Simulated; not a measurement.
Entries from a set of simulations; values are calculated unless marked as measured.

## The stack of 2H-TaOS under 2H-WS2, shifted by two thirds of the diagonal under a gate

The cell holds 6 atoms: 3 S, 1 Ta, 1 O and 1 W. Its edges and angles: a = 3.111 Å, b = 3.111 Å, c = 48.042 Å, α = 90.0°, β = 90.0°, γ = 120.0°. Regions: layer 1: 2H-TaOS, 3 atoms (1 S, 1 Ta and 1 O); layer 2: 2H-WS2, 3 atoms (2 S and 1 W). Vacuum lies along c.

```xyz
6
Lattice="3.1109 0.0000 0.0000 -1.5554 2.6941 0.0000 0.0000 0.0000 48.0420" Properties=species:S:1:pos:R:3
S     0.0000    1.7961   19.7500
Ta    0.0000    0.0000   21.3911
O     0.0000    1.7961   22.4425
S     0.0000    0.0000   25.1600
W     1.5554    0.8980   26.7254
S     0.0000    0.0000   28.2920
```

| Property | Result |
| --- | --- |
| method | plane-wave DFT, LDA, built-in PAW (and 1 further level or step) |
| program | unnamed code |
| settings of one run | cutoff 420 eV, 54×54×1 k-mesh, Fermi-Dirac occupations, smearing width 0.02585 eV, 2 layers, stack of 2H-TaOS under 2H-WS2, shifted by two thirds of the diagonal, gates one, above, added electrons 0, PAW set soft 2, distance from the layer to a gate 4 Å |
| cost | 10 runs, 49 min in all on 4 threads of Arm Neoverse V1, shared host (the runs of this entry) |
| notes | The program’s warnings: xc potential rough in thin density. The first relaxation ran with spin and lost its moment, and the later runs have none; other magnetic states were not tried. Spin-orbit coupling is left out, which matters for the bands of elements this heavy. |
| gap with uncharged gates | none |
| gate voltage at 10×10¹³ holes per cm² | -5.69 V |
| gate voltage at 10×10¹³ electrons per cm² | +6.97 V |
| total capacitance near 6.5×10¹³ holes per cm² | 2.83 µF/cm² |

Putting 10×10¹³ holes per cm² on the layer takes -5.69 V on the gate; how far the Fermi level moves against the bands is taken for single layers without spin and with an even electron count alone. Plates 4 Å apart would give 2.21 µF/cm² in vacuum; the computed total runs from 2.2 to 2.83 µF/cm². A value over that of the plates means that the screening charge has its centre outside the outer atoms; a low density of states works the other way.

[Logs are printed without paths, hosts, clocks, repeated set-up lines and the standing remarks that a program may print on its own settings, such as how far it seeks lower states.]

[Hosts, paths, dates, database ids (printed as entryN), source tags and the programs' standing remarks are cut or masked in the printed files.]

[Maps of the electrostatic potential energy from the program leave out the sawtooth potential of an applied field or a dipole correction, so their vacuum need not be flat; planar profiles and work functions include it.]
